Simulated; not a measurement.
# 2H-TaSe2 monolayer in a perpendicular field

What dipole does a perpendicular field induce in the 2H-TaSe2 monolayer? A positive field points along +c.

Program: an electronic-structure code. Level of theory: plane-wave DFT, PBE-D3(BJ), built-in PAW. Results are calculated unless marked as measured.

### Step 1. The structure

The cell holds 3 atoms: 2 Se and 1 Ta. Its edges and angles: a = 3.470 Å, b = 3.470 Å, c = 38.568 Å, α = 90.0°, β = 90.0°, γ = 120.0°. Vacuum lies along c.

As a file:

```cif
data_structure
_symmetry_space_group_name_H-M 'P 1'
_symmetry_Int_Tables_number 1
_cell_length_a 3.4700
_cell_length_b 3.4700
_cell_length_c 38.5677
_cell_angle_alpha 90.000
_cell_angle_beta 90.000
_cell_angle_gamma 120.000
_cell_volume 402.17
loop_
_atom_site_label
_atom_site_type_symbol
_atom_site_fract_x
_atom_site_fract_y
_atom_site_fract_z
_atom_site_occupancy
Se1 Se 0.33333 0.66667 0.45115 1
Ta2 Ta 0.00000 0.00000 0.50000 1
Se3 Se 0.33333 0.66667 0.54885 1
```

### Step 2. Relaxing the slab

The starting cell is a guess, so the in-plane lattice and the atoms are relaxed first, with the slab cut off from its images along the normal.

input.yaml reads:

```yaml
crystal:
  lattice:
    - [3.47, 0.0, 0.0]
    - [-1.735, 3.0051081511, 0.0]
    - [0.0, 0.0, 38.5676871793]
  atoms:
    - { symbol: Se, position: [0.3333333333, 0.6666666667, 0.4511548727] }
    - { symbol: Ta, position: [0.0, 0.0, 0.5], spin: 1.0 }
    - { symbol: Se, position: [0.3333333333, 0.6666666667, 0.5488451273] }
  periodic: [true, true, false]
magnetization:
  spin_polarized: true
kpoints:
  mp_grid: { grid: [12, 12, 1] }
hamiltonian:
  xc: pbe
  dispersion: d3bj
scf:
  occupations: { method: fermi_dirac, width: 0.05 }
  convergence: { dr2_threshold: 1.0e-09 }
relax:
  f_tol: 0.004
  max_steps: 90
  cell: {}
output:
  write_potential: true
  write_density: true
  volumetric_format: npy
```

The run is started by

```sh
$ dft run input.yaml --threads 2 --pin off --max-ram 3072MiB --backend cpu --events-out ev --progress --plain --runs-dir out
```

Numbers of over 12 decimals in the logs are rounded to 6 here.

What it wrote:

```text
Warning: relax.cell: scf.convergence.dr2_threshold = 1e-9 eV is looser than the 1.58270245258e-10 eV advised for a relaxation that steers and ends on the stress (1e-10 eV for each atom of the cell: 3, times the square of relax.cell.stress_2d_tol = 0.05 N/m over 13.8 Å (the atoms' height at the walk's start and 5 Å past either face), 3.632e-2 GPa, over a crystal's default 0.05). What an SCF threshold leaves in a stress goes as its square root, and in the free energy as the threshold itself, and one threshold admits the most on a small cell: [figures from the program's tests cut] Set scf.convergence.dr2_threshold to 1.58270245258e-10 eV or tighter. [rest of the remark cut]
Engine: dft, aarch64-unknown-linux-gnu
Pseudopotentials: kind: paw
Pseudopotential: Se, paw, valence charge 16, recommended cutoff 420 eV (normal), Se.paw
Pseudopotential: Ta, paw, valence charge 13, recommended cutoff 420 eV (normal), Ta.paw
Functional definition: PBE
  parameter kappa = 0.804
  parameter beta = 0.066725
  exchange = pbe_x(kappa = kappa, mu = beta*pi^2/3)
  correlation = pbe_c(beta = beta)
Crystal: 3 atoms, lattice volume = 402.173 Å³
Basis set: ecut = 420 eV, 7803 PW (Γ), exchange–correlation on 48×48×540 points (8 copies of the dense FFT grid, shifted against one another)
Bands: 28, of which v1, the nominal top of the filled ones, is band 23 counted from 1 (22 counted from 0)
Symmetry: 12 space group operations
Space group: P-6m2 (ITA 187), of the structure as read, at distance tolerance 7.4e-5 Å
Magnetic group: BNS 187.209 (UNI 1439), of the structure as read, at distance tolerance 7.4e-5 Å
k-points: 19 of 144 (time reversal used)
Non-local potential: Se, projectors of the file, l = 0: 2, l = 1: 2, l = 2: 3, l = 3: 1
Non-local potential: Ta, projectors of the file, l = 0: 3, l = 1: 2, l = 2: 2, l = 3: 1
PAW form: soft (Blöchl's): semilocal exchange-correlation on the pseudo side does not see the compensation charge
PAW one-centre angular grid: Se, 590 points (default); XC on 64 Gauss nodes
PAW one-centre angular grid: Ta, 590 points (default); XC on 64 Gauss nodes
Initial density: superposition of atomic densities (neutral atoms: chi_scale 0, normalization atom)
Starting moments: Σ|m| = 1 μB on 1 of 3 sites
Initial wavefunctions: pseudopotential atomic-orbital guess
Functional: x = pbe(κ = 0.804, μ = 0.219515), c = pbe(β = 0.066725)
iter 1 solved again at ethr=2.96e-3 eV; its pass at ethr=3.10e-3 eV (dr2=1.33e0 eV) is discarded
SCF iter   1: F=—  HF=-20873.559080 eV  |F-HF|=—  |Δ(HF+E_count)|=         —  Δρ=8.51e-3 (↑8.51e-3 ↓7.05e-3)  dr2=1.32e0  dr2_m=2.45e-2  M=0.738 μB ∫|m|=0.830 μB  β_m=0.30  ethr=2.96e-3  ⟨swp⟩=2.0  Hψ=8378  notcnv=0
Mixer restart at iter 1: flushing history
preconditioner: auto → LDOS  [metal: Δε(μ)=0.112 eV  Ē_g=8.279 eV  σ=0.050 eV  W_gap=0.50  n_scr=22 (ndim 8)  ℏωp=7.6 eV  f_vac=0.797  D(μ)=1.24/eV (n_scr^D=8)]
spin=Collinear: LDOS preconditioning applied to the charge; magnetization (m = ρ↑ − ρ↓) channel mixes plain (no charge-response kernel on spin).
SCF iter   2: F=—  HF=-20873.300795 eV  |F-HF|=—  |Δ(HF+E_count)|=   2.58e-1  Δρ=5.50e-3 (↑5.50e-3 ↓4.64e-3)  dr2=4.57e-1  dr2_m=1.27e-2  M=0.737 μB ∫|m|=0.816 μB  β_m=0.48  ethr=2.93e-3  ⟨swp⟩=3.0  Hψ=1761  notcnv=0
SCF iter   3: F=—  HF=-20873.199779 eV  |F-HF|=—  |Δ(HF+E_count)|=   1.01e-1  Δρ=1.71e-3 (↑1.70e-3 ↓1.71e-3)  dr2=3.68e-2  dr2_m=1.93e-3  M=0.729 μB ∫|m|=0.775 μB  β_m=0.51  ethr=1.01e-3  ⟨swp⟩=3.6  Hψ=1982  notcnv=0  defer=15
SCF iter   4: F=—  HF=-20873.202437 eV  |F-HF|=—  |Δ(HF+E_count)|=         —  Δρ=7.69e-4 (↑7.69e-4 ↓7.53e-4)  dr2=1.58e-3  dr2_m=1.37e-3  M=0.691 μB ∫|m|=0.716 μB  β_m=0.51  ethr=8.17e-5  ⟨swp⟩=3.2  Hψ=2148  notcnv=0  defer=20
SCF iter   5: F=—  HF=-20873.203753 eV  |F-HF|=—  |Δ(HF+E_count)|=   1.32e-3  Δρ=4.14e-4 (↑3.61e-4 ↓4.14e-4)  dr2=2.64e-4  dr2_m=4.13e-4  M=0.690 μB ∫|m|=0.711 μB  β_m=0.76  ethr=3.51e-6  ⟨swp⟩=3.1  Hψ=2085  notcnv=0  defer=25
SCF iter   6: F=—  HF=-20873.204423 eV  |F-HF|=—  |Δ(HF+E_count)|=   6.69e-4  Δρ=9.65e-5 (↑8.66e-5 ↓9.65e-5)  dr2=2.35e-5  dr2_m=2.85e-5  M=0.684 μB ∫|m|=0.700 μB  β_m=0.81  ethr=5.86e-7  ⟨swp⟩=3.1  Hψ=2123  notcnv=0  defer=26
SCF iter   7: F=—  HF=-20873.204453 eV  |F-HF|=—  |Δ(HF+E_count)|=   3.02e-5  Δρ=3.84e-5 (↑3.42e-5 ↓3.84e-5)  dr2=5.68e-6  dr2_m=4.47e-6  M=0.680 μB ∫|m|=0.694 μB  β_m=0.91  ethr=5.22e-8  ⟨swp⟩=4.1  Hψ=2562  notcnv=0  defer=26
SCF iter   8: F=—  HF=-20873.204463 eV  |F-HF|=—  |Δ(HF+E_count)|=   1.01e-5  Δρ=1.54e-5 (↑1.54e-5 ↓1.53e-5)  dr2=5.24e-7  dr2_m=7.71e-7  M=0.677 μB ∫|m|=0.690 μB  β_m=0.92  ethr=1.26e-8  ⟨swp⟩=3.2  Hψ=2318  notcnv=0  defer=26
SCF iter   9: F=—  HF=-20873.204465 eV  |F-HF|=—  |Δ(HF+E_count)|=   2.23e-6  Δρ=9.39e-6 (↑7.90e-6 ↓9.39e-6)  dr2=5.07e-7  dr2_m=2.37e-7  M=0.675 μB ∫|m|=0.688 μB  β_m=0.96  ethr=1.16e-9  ⟨swp⟩=3.7  Hψ=2450  notcnv=0  defer=26
SCF iter  10: F=—  HF=-20873.204466 eV  |F-HF|=—  |Δ(HF+E_count)|=   1.13e-6  Δρ=3.90e-6 (↑3.39e-6 ↓3.90e-6)  dr2=1.26e-8  dr2_m=4.75e-8  M=0.673 μB ∫|m|=0.686 μB  β_m=0.98  ethr=1.13e-9  ⟨swp⟩=4.0  Hψ=2693  notcnv=0  defer=26
SCF iter  11: F=—  HF=-20873.204467 eV  |F-HF|=—  |Δ(HF+E_count)|=   2.64e-7  Δρ=5.30e-7 (↑5.30e-7 ↓3.83e-7)  dr2=5.74e-10  dr2_m=6.69e-10  M=0.672 μB ∫|m|=0.685 μB  β_m=0.99  ethr=2.81e-11  ⟨swp⟩=4.9  Hψ=2772  notcnv=0  defer=26
SCF iter  12: F=-20873.204467 eV  HF=-20873.204467 eV  |F-HF|=2.79e-9  |Δ(HF+E_count)|=   7.90e-9  Δρ=1.04e-7 (↑1.03e-7 ↓1.04e-7)  dr2=7.60e-11  dr2_m=1.77e-11  M=0.672 μB ∫|m|=0.685 μB  ethr=1.28e-12  ⟨swp⟩=9.1  Hψ=8019  notcnv=0
SCF 1 converged in 12 iterations: F = -20873.204467 eV  dr2 = 7.60e-11
  greatest PAW one-centre occupation: 1.000 electrons in one spin orbital (limit 2), on the Se atom at site 2 (counted from 0), in its partial waves of l = 2
relax step   1: F+E_penalty+E_count = -20873.20446673 eV  Δ(F+E_penalty+E_count) = +0.000e0 eV  max|allowed force component| = 2.482e0 eV/Å  Δτ_max = 0.0000 Å  P = -5.268 N/m  Ω = 402.173 Å³  fix = [c, alpha, beta]  reactions: c -0.000 N/m  (12 SCF iters, accepted)
Crystal: 3 atoms, lattice volume = 398.956 Å³
Basis set: ecut = 420 eV, 7731 PW (Γ), exchange–correlation on 48×48×540 points (8 copies of the dense FFT grid, shifted against one another)
Initial density: handed on by an earlier stage of this run
Starting moments: Σ|m| = 1 μB on 1 of 3 sites; this step starts from the density that it was given
Initial wavefunctions: those handed on with the density
iter 1 solved again at ethr=3.02e-4 eV; its pass at ethr=3.10e-3 eV (dr2=1.36e-1 eV) is discarded
[...]
the starting moments were not kept: the SCF closed with an absolute magnetisation of 7.0e-7 μB, where they sum to 1 μB in size (1 site). That is at most 0.1 of that sum. Measured as dr2_m measures the in/out step, that magnetisation stands 6.4e-14 eV from none, at or under the dr2_threshold of 1.0e-9 eV: it is no larger than a step whose dr2_m would equal this threshold.
SCF 3 converged in 11 iterations: F = -20873.804965 eV  dr2 = 1.13e-11
relax step   3: F+E_penalty+E_count = -20873.80496525 eV  Δ(F+E_penalty+E_count) = -4.820e-3 eV  max|allowed force component| = 7.272e-2 eV/Å  Δτ_max = 0.0104 Å  P = +0.191 N/m  Ω = 394.169 Å³  energy of the carried Pulay correction = +1.797e-4 eV  fix = [c, alpha, beta]  reactions: c +0.000 N/m  (11 SCF iters, accepted)
[...]
relax step   4: F+E_penalty+E_count = -20873.80531001 eV  Δ(F+E_penalty+E_count) = -3.448e-4 eV  max|allowed force component| = 6.172e-3 eV/Å  Δτ_max = 0.0046 Å  P = +0.008 N/m  Ω = 394.438 Å³  energy of the carried Pulay correction = +1.736e-4 eV  fix = [c, alpha, beta]  reactions: c +0.000 N/m  (8 SCF iters, accepted)
[...]
relax step   5: F+E_penalty+E_count = -20873.80531116 eV  Δ(F+E_penalty+E_count) = -1.146e-6 eV  max|allowed force component| = 1.058e-4 eV/Å  Δτ_max = 0.0006 Å  P = -0.003 N/m  Ω = 394.562 Å³  energy of the carried Pulay correction = +1.708e-4 eV  fix = [c, alpha, beta]  reactions: c -0.000 N/m  (6 SCF iters, accepted)
Initial wavefunctions: pseudopotential atomic-orbital guess (no wavefunctions were taken with the density)
iter 1 solved again at ethr=3.76e-7 eV; its pass at ethr=3.10e-3 eV (dr2=1.69e-4 eV) is discarded
SCF iter   1: F=—  HF=-20873.805192 eV  |F-HF|=—  |Δ(HF+E_count)|=         —  Δρ=4.42e-6 (↑4.40e-6 ↓4.42e-6)  dr2=3.98e-8  dr2_m=5.89e-11  M=-0.000 μB ∫|m|=0.000 μB  β_m=0.65  ethr=3.76e-7  ⟨swp⟩=6.9  Hψ=11242  notcnv=0
eigensolver tolerance schedule: the retry pair's looser diagonalisation over-reported the residual by 4252.53 of it (diagonalisation noise at 1.07 of the residual, at the tolerance the schedule requests for it); recorded, not acted on — ethr = c·dr2/N_el stays at c = 1.0e-1
spin=Collinear: Resta preconditioning applied to the charge; magnetization (m = ρ↑ − ρ↓) channel mixes plain (no charge-response kernel on spin).
SCF iter   2: F=—  HF=-20873.805124 eV  |F-HF|=—  |Δ(HF+E_count)|=   6.80e-5  Δρ=1.73e-6 (↑1.73e-6 ↓1.73e-6)  dr2=1.65e-8  dr2_m=4.01e-11  M=-0.000 μB ∫|m|=0.000 μB  β_m=0.48  ethr=8.84e-11  ⟨swp⟩=5.4  Hψ=3463  notcnv=0
SCF iter   3: F=—  HF=-20873.805124 eV  |F-HF|=—  |Δ(HF+E_count)|=  8.00e-10  Δρ=9.94e-7 (↑9.71e-7 ↓9.94e-7)  dr2=2.55e-9  dr2_m=3.10e-11  M=-0.000 μB ∫|m|=0.000 μB  β_m=0.53  ethr=3.67e-11  ⟨swp⟩=2.8  Hψ=2103  notcnv=0
SCF iter   4: F=—  HF=-20873.805124 eV  |F-HF|=—  |Δ(HF+E_count)|=   3.16e-9  Δρ=3.88e-7 (↑3.71e-7 ↓3.88e-7)  dr2=2.94e-10  dr2_m=2.06e-11  M=-0.000 μB ∫|m|=0.000 μB  β_m=0.61  ethr=5.66e-12  ⟨swp⟩=3.5  Hψ=2002  notcnv=0
SCF iter   5: F=-20873.805124 eV  HF=-20873.805124 eV  |F-HF|=7.28e-11  |Δ(HF+E_count)|=  6.69e-10  Δρ=1.10e-7 (↑7.83e-8 ↓1.10e-7)  dr2=2.65e-10  dr2_m=6.18e-12  M=-0.000 μB ∫|m|=0.000 μB  ethr=1.00e-12  ⟨swp⟩=11.9  Hψ=7959  notcnv=0
the starting moments were not kept: the SCF closed with an absolute magnetisation of 2.6e-5 μB, where they sum to 1 μB in size (1 site). That is at most 0.1 of that sum. Measured as dr2_m measures the in/out step, that magnetisation stands 9.1e-11 eV from none, at or under the dr2_threshold of 1.0e-9 eV: it is no larger than a step whose dr2_m would equal this threshold.
SCF 6 converged in 5 iterations: F = -20873.805124 eV  dr2 = 2.65e-10
relax step   6: F+E_penalty+E_count = -20873.80512435 eV  Δ(F+E_penalty+E_count) = +1.868e-4 eV  max|allowed force component| = 1.768e-4 eV/Å  Δτ_max = 0.0000 Å  P = -0.002 N/m  Ω = 394.562 Å³  fix = [c, alpha, beta]  reactions: c -0.000 N/m  stress off target by 2.23e-3 N/m on what of the cell is left free  SCF on the basis re-selected at this cell (its energy is not comparable with the rows above)  (5 SCF iters)
basis re-selected at this cell: Δ(F+E_penalty+E_count) = +1.868e-4 eV, ΔP = +0.001 N/m vs the last step (what re-selecting the basis moved, of the pressure what is left beyond the Pulay correction that the steps carried, after the strain that the cell walked since its last selection, with what the two solves' SCF thresholds leave and, on support functions, any second-order correction that the steps lacked; it is no m [...]
WARN: The input density's exchange-correlation potential varies sharply where the density is thin. Do not read a vacuum level from v_tot or v_xc, or from such a field of the output density. On a cell that repeats whose density bears no net charge and no dipole along the vacuum's axis use v_es (v_loc + v_h of the components); under efield.dipole_correction with no amplitude use v_es + v_field, which holds any external [...]
SCF converged after 5 iterations
Magnetization: -0.0000 μB (22.5000 up, 22.5000 down)
Absolute magnetization: 0.0000 μB (∫|ρ↑−ρ↓|, with the PAW one-centre terms)
Spin contamination: 0.0000 ħ² per cell (⟨S²⟩ above its minimum at these occupations)
Per-site moments (μB) at R_I (Å): [(-4.3311631880972447e-7, 1.072585), (-1.2628674353617552e-5, 1.072585), (-4.331163190194508e-7, 1.072585)]
Free energy (F): -20873.805124 eV
Harris-Foulkes:  -20873.805124 eV  (|F-HF|=7.28e-11)
Internal energy: -20873.785493 eV  (E = F + TS)
E sigma→0 (E₀):  -20873.795309 eV
Entropy (-TS):   -0.019631 eV (-6.544 meV/atom)
Fermi energy:    -5.350779 eV
--- Per-component energies (eV) ---
  E_band       = -1612.647612
  E_kinetic    = 603.753001
  E_local      = -147145.519950  (includes V_loc(G=0)·N_el)
  E_nonlocal   = -1177.449940
  E_hartree    = 73091.289934
  E_xc         = -427.545647
  E_vxc        = -401.256355  (∫ρ·V_xc dr)
  E_paw        = -12218.960598  (= ΣΔE_a)
  E_vpaw       = 325.244565  (= ΣTr[D̂ρ^β])
  E_aug_tail   = -0.000989  (compensation charges beyond the density's cutoff)
  E_ewald      = 66401.592818
  E_disp       = -0.944122  (pairwise vdW)
  E_smearing   = -0.019631  (= −TS)
  E_closure    = -0.000000  (closes the sum)
  Σ components = -20873.805124   (vs F -20873.805124, Δ=0.00e0)
--- Forces (eV/Å), atoms counted from 1 ---
  atom   1  Se     0.00000000    -0.00000000    -0.00017677
  atom   2  Ta     0.00000000    -0.00000000    -0.00000000
  atom   3  Se     0.00000000    -0.00000000     0.00017677
  max |Σ_I F_I| component: 5.44e-17 eV/Å
--- 2D stress c σ (N/m, compression-positive) ---
       -0.002232      -0.000000      -0.000000
        0.000000      -0.002232       0.000000
        0.000000       0.000000       0.000000
  P = ½ c Tr σ = -0.0022 N/m
--- Band table (eV; the first three rows and the last of 38) ---
  k-point 0 ↑: bands = [... 19 lower, -6.9916, -6.1691, -6.1691, -4.7106, -2.0965, -2.0965, -2.0073, -2.0073, ... 1 higher]
  k-point 1 ↑: bands = [... 19 lower, -7.1588, -6.3351, -6.1888, -4.7680, -2.3302, -2.2535, -2.0984, -1.9047, ... 1 higher]
  k-point 2 ↑: bands = [... 19 lower, -6.9442, -6.7227, -6.3655, -5.0169, -2.6740, -2.3173, -2.2909, -1.4640, ... 1 higher]
  k-point 18 ↓: bands = [... 19 lower, -8.6660, -8.1097, -7.1180, -4.6696, -3.1307, -1.6534, -1.1606, -0.0067, ... 1 higher]
  the weakly bound empty levels are not read free of the cell's end (no_gap_told)
--- Relaxed structure (5 steps of the walk, 5 accepted, 1 SCFs on fresh bases) ---
  F+E_penalty+E_count = -20873.80512435 eV   max|allowed force component| = 1.768e-4 eV/Å   (the final SCF, on the basis selected at the relaxed cell)
  cell:  # Å, volume = 394.5621 Å³
    - [3.437008, 0.0, 0.0]
    - [-1.718504, 2.976536, 0.0]
    - [0.0, 0.0, 38.5676871793]
  atoms:
    - { symbol: Se, position: [0.333333, 0.666667, 0.456433] }
    - { symbol: Ta, position: [0, -2.8783559898885975e-17, 0.5] }
    - { symbol: Se, position: [0.333333, 0.666667, 0.543567] }
```

The job ended after 2.7 min (2 threads of Arm Neoverse V1, shared host; peak memory 0.79 GiB; 5.4 min of CPU time).

The steps of the relaxation:

| step | energy less that of the first step (eV) | largest force component (eV/Å) | volume (Å³) |
| --- | --- | --- | --- |
| 1 | 0.0000 | 2.4824 | 402.17 |
| 2 | -0.5957 | 0.1903 | 398.96 |
| 3 | -0.6005 | 0.0727 | 394.17 |
| 4 | -0.6008 | 0.0062 | 394.44 |
| 5 | -0.6008 | 0.0001 | 394.56 |
| 6* | -0.6007 | 0.0002 | 394.56 |

Relaxation steps marked * repeat the geometry before them on a plane-wave basis chosen anew for their cell, so energy and pressure can jump there.

Forces are held to the 12 operations that the run works with; a distortion that breaks them can't arise in this run.

```csv
cell as run,before,after,change
a (Å),3.470,3.437,-1.0 %
b (Å),3.470,3.437,-1.0 %
```

The atoms that moved most (Å, along periodic axes as changes of fractional coordinates times the final cell, across vacuum about the mean position):

```
atom     dx     dy      dz  length
 Se3  0.000  0.000  -0.204   0.204
 Se1  0.000  0.000   0.204   0.204
```

The relaxed structure:

```xyz
3
Lattice="3.4370 0.0000 0.0000 -1.7185 2.9765 0.0000 0.0000 0.0000 38.5677" Properties=species:S:1:pos:R:3
Se    0.0000    1.9844   17.6035
Ta    0.0000    0.0000   19.2838
Se    0.0000    1.9844   20.9641
```

Numbers from this step:

```yaml
energy_at_zero_smearing: -20873.7953 eV
```

The lattice constant a goes from 3.470 to 3.437 Å.

(Continued in part 2 of 2.)

[Logs are printed without paths, hosts, clocks, repeated set-up lines and the standing remarks that a program may print on its own settings, such as how far it seeks lower states.]

[Hosts, paths, dates, database ids (printed as entryN), source tags and the programs' standing remarks are cut or masked in the printed files.]

[Maps of the electrostatic potential energy from the program leave out the sawtooth potential of an applied field or a dipole correction, so their vacuum need not be flat; planar profiles and work functions include it.]
